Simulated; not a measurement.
# TiO2 (Anatase, I4_1/amd): modes against biaxial strain in the (001) plane, that of a and b

Aim: how do the optical modes of TiO2 (Anatase, I4_1/amd) shift and split under this strain?

Program: an electronic-structure code. Level of theory: DFT LDA, scalar-relativistic, plane waves, PAW; PAW set soft_1. Results are calculated unless marked as measured.

### 1. The starting structure

Symmetry: I4_1/amd, No. 141, tetragonal system. The conventional cell has a = 3.784 Å, b = 3.784 Å, c = 9.515 Å, α = 90.00°, β = 90.00°, γ = 90.00°. Nearest to O lie 3 Ti at 1.93 to 1.98 Å. Nearest to Ti lie 6 O at 1.93 to 1.98 Å. Farther neighbours and most contacts between anions are not listed.

### 2. Relaxation

Harmonic phonons are second derivatives at a point where the forces vanish, and they are wanted at zero stress, so atoms and cell are relaxed first.

Contents of input.yaml:

```yaml
crystal:
  lattice:
    - [-1.8921, 1.8921, 4.7573]
    - [1.8921, -1.8921, 4.7573]
    - [1.8921, 1.8921, -4.7573]
  atoms:
    - { symbol: O, position: [0.2081, 0.2081, 0.0] }
    - { symbol: O, position: [0.9581, 0.4581, 0.5] }
    - { symbol: O, position: [0.5419, 0.0419, 0.5] }
    - { symbol: O, position: [0.7919, 0.7919, 0.0] }
    - { symbol: Ti, position: [0.0, 0.0, 0.0] }
    - { symbol: Ti, position: [0.75, 0.25, 0.5] }
kpoints:
  mp_grid: { grid: [10, 10, 10] }
hamiltonian:
  xc: lda
  pseudopotentials: { kind: paw, paw: { folder: soft_1 }, xc_functional: pbe }
scf:
  occupations: { method: gaussian, width: 0.02 }
output:
  forces: true
  stress: true
  eigenvalues: true
relax:
  adjacent_minimum: "off"
  f_tol: 0.005
  max_steps: 80
  cell: { stress_tol: 0.05 }
```

Started as:

```sh
> dft run input.yaml --threads 8 --pin off --max-ram 20480MiB --backend cpu --events-out ev --progress --plain --runs-dir out
```

Numbers of over 12 decimals in the logs are rounded to 6 here.

What it wrote:

```text
basis.fft_grid_basis auto: the FFT boxes are laid along the combinations [[1, 0, 1], [0, 1, 1], [0, 0, 1]] of the cell's own vectors, 3.784, 3.784 and 5.458 Å long. The dense box has 27×27×40 points. Along the cell's own vectors, as sized, it would have 40×40×40, 2.19 times as many. Of the 16 symmetry operations that the crystal satisfies within crystal.symmetry.tolerance (time reversal apart; of a slab, those that k [...]
Engine: dft, x86_64-unknown-linux-gnu
Pseudopotentials: kind: paw
Pseudopotential: O, paw, valence charge 6, recommended cutoff 420 eV (normal), soft_1/O.paw
Pseudopotential: Ti, paw, valence charge 12, recommended cutoff 420 eV (normal), soft_1/Ti.paw
Functional definition: SPW92
  exchange = slater_x
  correlation = pw_c
Crystal: 6 atoms, lattice volume = 68.125 Å³
Basis set: ecut = 420 eV, 1315 PW (Γ), FFT grids on a1+a3, a2+a3, a3
Bands: 30, of which v1, the nominal top of the filled ones, is band 24 counted from 1 (23 counted from 0)
Symmetry: 16 space group operations
Space group: I41/amd (ITA 141), of the structure as read, at distance tolerance 4.1e-5 Å
k-points: 102 of 1000
Non-local potential: O, projectors of the file, l = 0: 2, l = 1: 2, l = 2: 1
Non-local potential: Ti, projectors of the file, l = 0: 3, l = 1: 2, l = 2: 3, l = 3: 1
PAW form: soft (Blöchl's): semilocal exchange-correlation on the pseudo side does not see the compensation charge
PAW frozen core: O, regenerated for the run's functional, and the local potential with it (the file was generated under x = pbe(κ = 0.804, μ = 0.219515), c = pbe(β = 0.066725))
PAW frozen core: Ti, regenerated for the run's functional, and the local potential with it (the file was generated under x = pbe(κ = 0.804, μ = 0.219515), c = pbe(β = 0.066725))
PAW one-centre angular grid: O, 110 points (default); XC on 64 Gauss nodes
PAW one-centre angular grid: Ti, 590 points (default); XC on 64 Gauss nodes
Initial density: superposition of atomic densities (chi_scale 0.1, normalization cell, long waves kept (reshape's long-wave potential 0.00 eV rms))
Initial wavefunctions: pseudopotential atomic-orbital guess
Functional: x = slater, c = lda
SCF iter   1: F=—  HF=-7130.929162 eV  |F-HF|=—  |Δ(HF+E_count)|=         —  Δρ=5.25e-2  dr2=2.04e0  ethr=3.10e-3  ⟨swp⟩=5.5  Hψ=11078  notcnv=0
preconditioner: auto → none  [insulator: Δε(μ)=2.106 eV  Ē_g=9.640 eV  σ=0.020 eV  W_gap=1.00  n_scr=14 (ndim 8)  ℏωp=25.4 eV  f_vac=0.000  D(μ)=0.00/eV (n_scr^D=0)  ε∞_Penn≈8.0]
SCF iter   2: F=—  HF=-7130.433671 eV  |F-HF|=—  |Δ(HF+E_count)|=   4.95e-1  Δρ=2.38e-2  dr2=1.99e-1  ethr=3.10e-3  ⟨swp⟩=2.0  Hψ=5648  notcnv=0  defer=168
SCF iter   3: F=—  HF=-7130.441114 eV  |F-HF|=—  |Δ(HF+E_count)|=   7.44e-3  Δρ=6.44e-3  dr2=2.35e-2  ethr=4.14e-4  ⟨swp⟩=3.0  Hψ=4970  notcnv=0  defer=168
SCF iter   4: F=—  HF=-7130.444078 eV  |F-HF|=—  |Δ(HF+E_count)|=   2.96e-3  Δρ=7.21e-4  dr2=2.00e-4  ethr=4.90e-5  ⟨swp⟩=2.0  Hψ=4844  notcnv=0  defer=168
SCF iter   5: F=—  HF=-7130.444141 eV  |F-HF|=—  |Δ(HF+E_count)|=   6.28e-5  Δρ=1.25e-4  dr2=6.30e-6  ethr=4.16e-7  ⟨swp⟩=2.7  Hψ=5401  notcnv=0  defer=168
SCF iter   6: F=—  HF=-7130.444143 eV  |F-HF|=—  |Δ(HF+E_count)|=   2.42e-6  Δρ=1.56e-5  dr2=6.94e-8  ethr=2.08e-10  ⟨swp⟩=8.7  Hψ=14711  notcnv=0
SCF iter   7: F=-7130.444143 eV  HF=-7130.444143 eV  |F-HF|=2.08e-10  |Δ(HF+E_count)|=   1.70e-8  Δρ=1.09e-6  dr2=3.69e-10  ethr=1.45e-10  ⟨swp⟩=2.5  Hψ=10309  notcnv=0
SCF 1 converged in 7 iterations: F = -7130.444143 eV  dr2 = 3.69e-10
  greatest PAW one-centre occupation: 0.998 electrons in one spin orbital (limit 2), on the Ti atom at site 5 (counted from 0), in its partial waves of l = 0
relax step   1: F+E_penalty+E_count = -7130.44414311 eV  Δ(F+E_penalty+E_count) = +0.000e0 eV  max|allowed force component| = 1.215e-1 eV/Å  Δτ_max = 0.0000 Å  P = -6.626 GPa  Ω = 68.125 Å³  (7 SCF iters, dr2 threshold 1.00e-7 eV, accepted)
Crystal: 6 atoms, lattice volume = 66.721 Å³
Basis set: ecut = 420 eV, 1283 PW (Γ), FFT grids on a1+a3, a2+a3, a3
Initial density: handed on by an earlier stage of this run
Initial wavefunctions: those handed on with the density
iter 1 solved again at ethr=1.85e-5 eV; its pass at ethr=3.10e-3 eV (dr2=8.86e-3 eV) is discarded
SCF iter   1: F=—  HF=-7130.489790 eV  |F-HF|=—  |Δ(HF+E_count)|=         —  Δρ=4.11e-3  dr2=9.35e-3  ethr=1.85e-5  ⟨swp⟩=1.1  Hψ=17218  notcnv=0
preconditioner: auto → none  [insulator: Δε(μ)=2.097 eV  Ē_g=9.688 eV  σ=0.020 eV  W_gap=1.00  n_scr=14 (ndim 8)  ℏωp=25.7 eV  f_vac=0.084  D(μ)=0.00/eV (n_scr^D=0)  ε∞_Penn≈8.0]
SCF iter   2: F=—  HF=-7130.488902 eV  |F-HF|=—  |Δ(HF+E_count)|=   8.87e-4  Δρ=3.88e-3  dr2=9.48e-3  ethr=1.85e-5  ⟨swp⟩=2.0  Hψ=5304  notcnv=0
SCF iter   3: F=—  HF=-7130.487342 eV  |F-HF|=—  |Δ(HF+E_count)|=   1.56e-3  Δρ=1.08e-3  dr2=7.74e-4  ethr=1.85e-5  ⟨swp⟩=2.0  Hψ=5077  notcnv=0
SCF iter   4: F=—  HF=-7130.487219 eV  |F-HF|=—  |Δ(HF+E_count)|=   1.23e-4  Δρ=2.45e-4  dr2=3.48e-5  ethr=1.61e-6  ⟨swp⟩=2.0  Hψ=4079  notcnv=0
SCF iter   5: F=—  HF=-7130.487230 eV  |F-HF|=—  |Δ(HF+E_count)|=   1.09e-5  Δρ=6.01e-5  dr2=1.38e-6  ethr=7.24e-8  ⟨swp⟩=2.1  Hψ=4742  notcnv=0
SCF iter   6: F=-7130.487230 eV  HF=-7130.487230 eV  |F-HF|=7.04e-9  |Δ(HF+E_count)|=   2.19e-7  Δρ=5.19e-6  dr2=9.06e-9  ethr=1.25e-9  ⟨swp⟩=5.0  Hψ=11880  notcnv=0
SCF 2 converged in 6 iterations: F = -7130.487230 eV  dr2 = 9.06e-9
relax step   2: F+E_penalty+E_count = -7130.48723025 eV  Δ(F+E_penalty+E_count) = -4.309e-2 eV  max|allowed force component| = 2.013e-2 eV/Å  Δτ_max = 0.0010 Å  P = -2.006 GPa  Ω = 66.721 Å³  energy of the carried Pulay correction = +5.045e-3 eV  (6 SCF iters, dr2 threshold 6.00e-7 eV, accepted)
Crystal: 6 atoms, lattice volume = 66.128 Å³
iter 1 solved again at ethr=4.41e-6 eV; its pass at ethr=3.10e-3 eV (dr2=2.11e-3 eV) is discarded
SCF iter   1: F=—  HF=-7130.493766 eV  |F-HF|=—  |Δ(HF+E_count)|=         —  Δρ=1.85e-3  dr2=1.84e-3  ethr=4.41e-6  ⟨swp⟩=2.0  Hψ=16903  notcnv=0
preconditioner: auto → none  [insulator: Δε(μ)=2.104 eV  Ē_g=9.742 eV  σ=0.020 eV  W_gap=1.00  n_scr=14 (ndim 8)  ℏωp=25.8 eV  f_vac=0.085  D(μ)=0.00/eV (n_scr^D=0)  ε∞_Penn≈8.0]
SCF iter   2: F=—  HF=-7130.493572 eV  |F-HF|=—  |Δ(HF+E_count)|=   1.94e-4  Δρ=1.68e-3  dr2=1.76e-3  ethr=3.84e-6  ⟨swp⟩=2.0  Hψ=5304  notcnv=0
SCF iter   3: F=—  HF=-7130.493280 eV  |F-HF|=—  |Δ(HF+E_count)|=   2.92e-4  Δρ=4.98e-4  dr2=1.59e-4  ethr=3.67e-6  ⟨swp⟩=2.0  Hψ=5013  notcnv=0
SCF iter   4: F=—  HF=-7130.493255 eV  |F-HF|=—  |Δ(HF+E_count)|=   2.45e-5  Δρ=1.15e-4  dr2=7.50e-6  ethr=3.31e-7  ⟨swp⟩=2.0  Hψ=4129  notcnv=0
SCF iter   5: F=-7130.493256 eV  HF=-7130.493256 eV  |F-HF|=4.64e-8  |Δ(HF+E_count)|=   7.99e-7  Δρ=2.58e-5  dr2=2.42e-7  ethr=1.25e-9  ⟨swp⟩=2.9  Hψ=12515  notcnv=0
SCF 3 converged in 5 iterations: F = -7130.493256 eV  dr2 = 2.42e-7
relax step   3: F+E_penalty+E_count = -7130.49325597 eV  Δ(F+E_penalty+E_count) = -6.026e-3 eV  max|allowed force component| = 8.915e-3 eV/Å  Δτ_max = 0.0001 Å  P = +0.109 GPa  Ω = 66.128 Å³  energy of the carried Pulay correction = +7.210e-3 eV  (5 SCF iters, dr2 threshold 6.00e-7 eV, accepted)
[...]
relax step   4: F+E_penalty+E_count = -7130.49326061 eV  Δ(F+E_penalty+E_count) = -4.633e-6 eV  max|allowed force component| = 5.016e-3 eV/Å  Δτ_max = 0.0003 Å  P = +0.019 GPa  Ω = 66.155 Å³  energy of the carried Pulay correction = +7.111e-3 eV  (4 SCF iters, dr2 threshold 3.88e-7 eV, accepted)
[...]
relax step   5: F+E_penalty+E_count = -7130.49322451 eV  Δ(F+E_penalty+E_count) = +3.610e-5 eV  max|allowed force component| = 7.453e-3 eV/Å  Δτ_max = 0.0012 Å  P = -0.012 GPa  Ω = 66.180 Å³  energy of the carried Pulay correction = +7.020e-3 eV  (5 SCF iters, dr2 threshold 3.37e-8 eV, accepted)
[...]
relax step   6: F+E_penalty+E_count = -7130.49318997 eV  Δ(F+E_penalty+E_count) = +3.454e-5 eV  max|allowed force component| = 3.221e-4 eV/Å  Δτ_max = 0.0011 Å  P = -0.002 GPa  Ω = 66.193 Å³  energy of the carried Pulay correction = +6.971e-3 eV  (5 SCF iters, dr2 threshold 3.47e-9 eV, accepted)
[...]
relax step   7: F+E_penalty+E_count = -7130.48733027 eV  Δ(F+E_penalty+E_count) = +5.860e-3 eV  max|allowed force component| = 8.252e-4 eV/Å  Δτ_max = 0.0000 Å  P = -0.167 GPa  Ω = 66.193 Å³  stress off target by 1.83e-1 GPa  SCF on the basis re-selected at this cell (its energy is not comparable with the rows above)  (8 SCF iters)
[...]
relax step   8: F+E_penalty+E_count = -7130.48752520 eV  Δ(F+E_penalty+E_count) = -1.949e-4 eV  max|allowed force component| = 3.050e-5 eV/Å  Δτ_max = 0.0001 Å  P = -0.003 GPa  Ω = 66.146 Å³  energy of the carried Pulay correction = +1.694e-4 eV  (4 SCF iters, dr2 threshold 8.36e-8 eV, accepted)
iter 1 solved again at ethr=8.25e-8 eV; its pass at ethr=3.10e-3 eV (dr2=3.96e-5 eV) is discarded
SCF iter   1: F=—  HF=-7130.487331 eV  |F-HF|=—  |Δ(HF+E_count)|=         —  Δρ=1.04e-5  dr2=3.64e-8  ethr=8.25e-8  ⟨swp⟩=3.6  Hψ=19815  notcnv=0
preconditioner: auto → none  [insulator: Δε(μ)=2.106 eV  Ē_g=9.741 eV  σ=0.020 eV  W_gap=1.00  n_scr=14 (ndim 8)  ℏωp=25.8 eV  f_vac=0.087  D(μ)=0.00/eV (n_scr^D=0)  ε∞_Penn≈8.0]
SCF iter   2: F=—  HF=-7130.487329 eV  |F-HF|=—  |Δ(HF+E_count)|=   2.04e-6  Δρ=6.07e-6  dr2=1.47e-8  ethr=7.59e-11  ⟨swp⟩=2.5  Hψ=5441  notcnv=0
SCF iter   3: F=—  HF=-7130.487329 eV  |F-HF|=—  |Δ(HF+E_count)|=   4.89e-9  Δρ=6.13e-6  dr2=2.62e-8  ethr=3.06e-11  ⟨swp⟩=2.0  Hψ=4689  notcnv=0
SCF iter   4: F=—  HF=-7130.487329 eV  |F-HF|=—  |Δ(HF+E_count)|=   4.39e-9  Δρ=1.07e-6  dr2=5.98e-10  ethr=3.06e-11  ⟨swp⟩=2.0  Hψ=4680  notcnv=0
SCF iter   5: F=-7130.487329 eV  HF=-7130.487329 eV  |F-HF|=2.36e-11  |Δ(HF+E_count)|=  1.09e-10  Δρ=3.10e-7  dr2=4.15e-11  ethr=1.00e-12  ⟨swp⟩=3.0  Hψ=11693  notcnv=0
SCF 9 converged in 5 iterations: F = -7130.487329 eV  dr2 = 4.15e-11
relax step   9: F+E_penalty+E_count = -7130.48732916 eV  Δ(F+E_penalty+E_count) = +1.960e-4 eV  max|allowed force component| = 1.007e-5 eV/Å  Δτ_max = 0.0000 Å  P = -0.005 GPa  Ω = 66.146 Å³  stress off target by 5.51e-3 GPa  SCF on the basis re-selected at this cell (its energy is not comparable with the rows above)  (5 SCF iters)
basis re-selected at this cell: Δ(F+E_penalty+E_count) = +1.960e-4 eV, ΔP = -0.002 GPa vs the last step (what re-selecting the basis moved, of the pressure what is left beyond the Pulay correction that the steps carried, after the strain that the cell walked since its last selection, with what the two solves' SCF thresholds leave and, on support functions, any second-order correction that the steps lacked; it is no measure of the basis error at this ecutwfc). The dense FFT grid was sized anew with the basis: this SCF ran on 25×25×40 points, the steps before it on 27×27×40, so part of this shift can come from that change (see relax.cell in the input reference). [rest of the remark cut]
SCF converged after 5 iterations
Free energy (F): -7130.487329 eV
Harris-Foulkes:  -7130.487329 eV  (|F-HF|=2.36e-11)
Internal energy: -7130.487329 eV  (E = F + TS)
E sigma→0 (E₀):  -7130.487329 eV
Fermi energy:    8.316598 eV
--- Per-component energies (eV) ---
  E_band       = -450.529413
  E_kinetic    = 1230.864488
  E_local      = -3638.970998  (includes V_loc(G=0)·N_el)
  E_nonlocal   = 340.579360
  E_hartree    = 1395.896690
  E_xc         = -513.545707
  E_vxc        = -654.366409  (∫ρ·V_xc dr)
  E_paw        = -2590.419549  (= ΣΔE_a)
  E_vpaw       = -520.432300  (= ΣTr[D̂ρ^β])
  E_aug_tail   = 0.003027  (compensation charges beyond the density's cutoff)
  E_ewald      = -3355.934227
  E_core_change = 1.039587  (= ΣΔE_core)
  E_smearing   = -0.000000  (= −TS)
  E_closure    = 0.000000  (closes the sum)
  Σ components = -7130.487329   (vs F -7130.487329, Δ=0.00e0)
--- Forces (eV/Å), atoms counted from 1 ---
  atom   1  O      0.00000000     0.00000000     0.00001007
  atom   2  O      0.00000000     0.00000000     0.00001007
  atom   3  O     -0.00000000     0.00000000    -0.00001007
  atom   4  O      0.00000000    -0.00000000    -0.00001007
  atom   5  Ti     0.00000000    -0.00000000     0.00000000
  atom   6  Ti    -0.00000000     0.00000000     0.00000000
  max |Σ_I F_I| component: 8.67e-19 eV/Å
--- Stress (GPa, compression-positive) ---
       -0.005509       0.000000       0.000000
        0.000000      -0.005509       0.000000
        0.000000       0.000000      -0.003916
  P = ⅓ Tr σ = -0.0050 GPa (-0.050 kbar)
--- Band table (eV; the first three rows and the last of 102) ---
  k-point 0: bands = [... 20 lower, 6.5146, 6.5146, 6.7725, 6.7725, 9.3694, 10.1675, 11.3960, 11.3960, ... 2 higher]
  k-point 1: bands = [... 20 lower, 6.2706, 6.3061, 6.5145, 6.9166, 9.8367, 10.2319, 10.9711, 11.2145, ... 2 higher]
  k-point 2: bands = [... 20 lower, 5.6956, 6.0945, 6.6596, 7.0186, 10.2733, 10.5245, 10.6776, 11.0128, ... 2 higher]
  k-point 101: bands = [... 20 lower, 5.9904, 5.9904, 7.1651, 7.1651, 9.7533, 9.7533, 11.1585, 11.1585, ... 2 higher]
--- Relaxed structure (7 steps of the walk, 7 accepted, 2 SCFs on fresh bases) ---
  F+E_penalty+E_count = -7130.48732916 eV   max|allowed force component| = 1.007e-5 eV/Å   (the final SCF, on the basis selected at the relaxed cell)
  cell:  # Å, volume = 66.1458 Å³
    - [-1.869930, 1.869930, 4.729247]
    - [1.869930, -1.869930, 4.729247]
    - [1.869930, 1.869930, -4.729247]
  atoms:
    - { symbol: O, position: [0.207944, 0.207944, 0] }
    - { symbol: O, position: [0.957944, 0.457944, 0.500000] }
    - { symbol: O, position: [0.542056, 0.042056, 0.500000] }
    - { symbol: O, position: [0.792056, 0.792056, 0] }
    - { symbol: Ti, position: [0, 0, 0] }
    - { symbol: Ti, position: [0.750000, 0.25, 0.500000] }
```

The job ended after 10 s (8 threads of Intel Xeon 6975P-C (Granite Rapids), shared host; peak memory 0.6 GiB; 56 s of CPU time).

The steps of the relaxation:

```
step  energy less that of the first step (eV)  largest force component (eV/Å)  pressure (GPa)  volume (Å³)
   1                                   0.0000                          0.1215           -6.63        68.13
   2                                  -0.0431                          0.0201           -2.01        66.72
   3                                  -0.0491                          0.0089            0.11        66.13
   4                                  -0.0491                          0.0050            0.02        66.15
   5                                  -0.0491                          0.0075           -0.01        66.18
   6                                  -0.0490                          0.0003            0.00        66.19
  7*                                  -0.0432                          0.0008           -0.17        66.19
   8                                  -0.0434                          0.0000            0.00        66.15
  9*                                  -0.0432                          0.0000            0.00        66.15
```

Relaxation steps marked * repeat the geometry before them on a plane-wave basis chosen anew for their cell, so energy and pressure can jump there.

The run keeps the 16 symmetry operations that it works with, so distortions that break them were not tested.

```
conventional cell, symmetrised  before  after  change
                         a (Å)   3.784  3.740  -1.2 %
                         b (Å)   3.784  3.740  -1.2 %
                         c (Å)   9.515  9.458  -0.6 %
              volume (Å³/atom)   11.35  11.02  -2.9 %
```

This step gave:

```yaml
pressure: -0.004978 GPa
gap_on_the_k_mesh: 2.106 eV
volume_per_atom: 11.02 Å³
```

In this step the volume went from 11.35 to 11.02 Å³/atom.

### 3. Tight relaxation

Phonons need small forces and stress, so the relaxation is finished with tight tolerances on 12×12×12 k points.

Contents of input.yaml:

```yaml
crystal:
  lattice:
    - [-1.8699298055, 1.8699298055, 4.7292465608]
    - [1.8699298055, -1.8699298055, 4.7292465608]
    - [1.8699298055, 1.8699298055, -4.7292465608]
  atoms:
    - { symbol: O, position: [0.2079444869, 0.2079444869, 0.0] }
    - { symbol: O, position: [0.9579444869, 0.4579444869, 0.5] }
    - { symbol: O, position: [0.5420555131, 0.0420555131, 0.5] }
    - { symbol: O, position: [0.7920555131, 0.7920555131, 0.0] }
    - { symbol: Ti, position: [0.0, 0.0, 0.0] }
    - { symbol: Ti, position: [0.75, 0.25, 0.5] }
kpoints:
  mp_grid: { grid: [12, 12, 12] }
hamiltonian:
  xc: lda
  pseudopotentials: { kind: paw, paw: { folder: soft_1 }, xc_functional: pbe }
scf:
  occupations: { method: fixed }
output:
  forces: true
  stress: true
  eigenvalues: true
relax:
  adjacent_minimum: "off"
  f_tol: 0.001
  max_steps: 60
  cell: { stress_tol: 0.01 }
```

What it wrote:

```text
[...]
Crystal: 6 atoms, lattice volume = 66.146 Å³
Basis set: ecut = 420 eV, 1283 PW (Γ), FFT grids on a1+a3, a2+a3, a3
Bands: 30, of which v1, the nominal top of the filled ones, is band 24 counted from 1 (23 counted from 0)
Symmetry: 16 space group operations
[...]
k-points: 163 of 1728
[...]
- [-1.8699298055, 1.8699298055, 4.7292465608]
    - [1.8699298055, -1.8699298055, 4.7292465608]
    - [1.8699298055, 1.8699298055, -4.7292465608]
  atoms:
    - { symbol: O, position: [0.207944, 0.207944, 0.0] }
    - { symbol: O, position: [0.9579444869, 0.457944, 0.5] }
    - { symbol: O, position: [0.5420555131, 0.042056, 0.500000] }
    - { symbol: O, position: [0.792056, 0.792056, 0.0] }
    - { symbol: Ti, position: [0.0, 0.0, 0.0] }
    - { symbol: Ti, position: [0.750000, 0.250000, 0.500000] }
[key lines of the parts left out:]
SCF converged after 5 iterations
Free energy (F): -7130.487312 eV
Fermi energy:    7.275716 eV
P = ⅓ Tr σ = -0.0048 GPa (-0.048 kbar)
```

It took 3.9 s on 8 threads; peak memory 0.65 GiB; 22 s of CPU time.

Little changed from the start: no atom moved by 0.005 Å and no cell edge by 0.1 %.

Numbers from this step:

- pressure: -0.004825 GPa
- gap on the k-mesh: 2.094 eV

The largest force component left is 0.019 meV/Å and the pressure is -0.005 GPa, within the tolerances set. The cell now holds 11.02 Å³/atom.

(Continued in part 2 of 4.)

[Logs are printed without paths, hosts, clocks, repeated set-up lines and the standing remarks that a program may print on its own settings, such as how far it seeks lower states.]

[Hosts, paths, dates, database ids (printed as entryN), source tags and the programs' standing remarks are cut or masked in the printed files.]
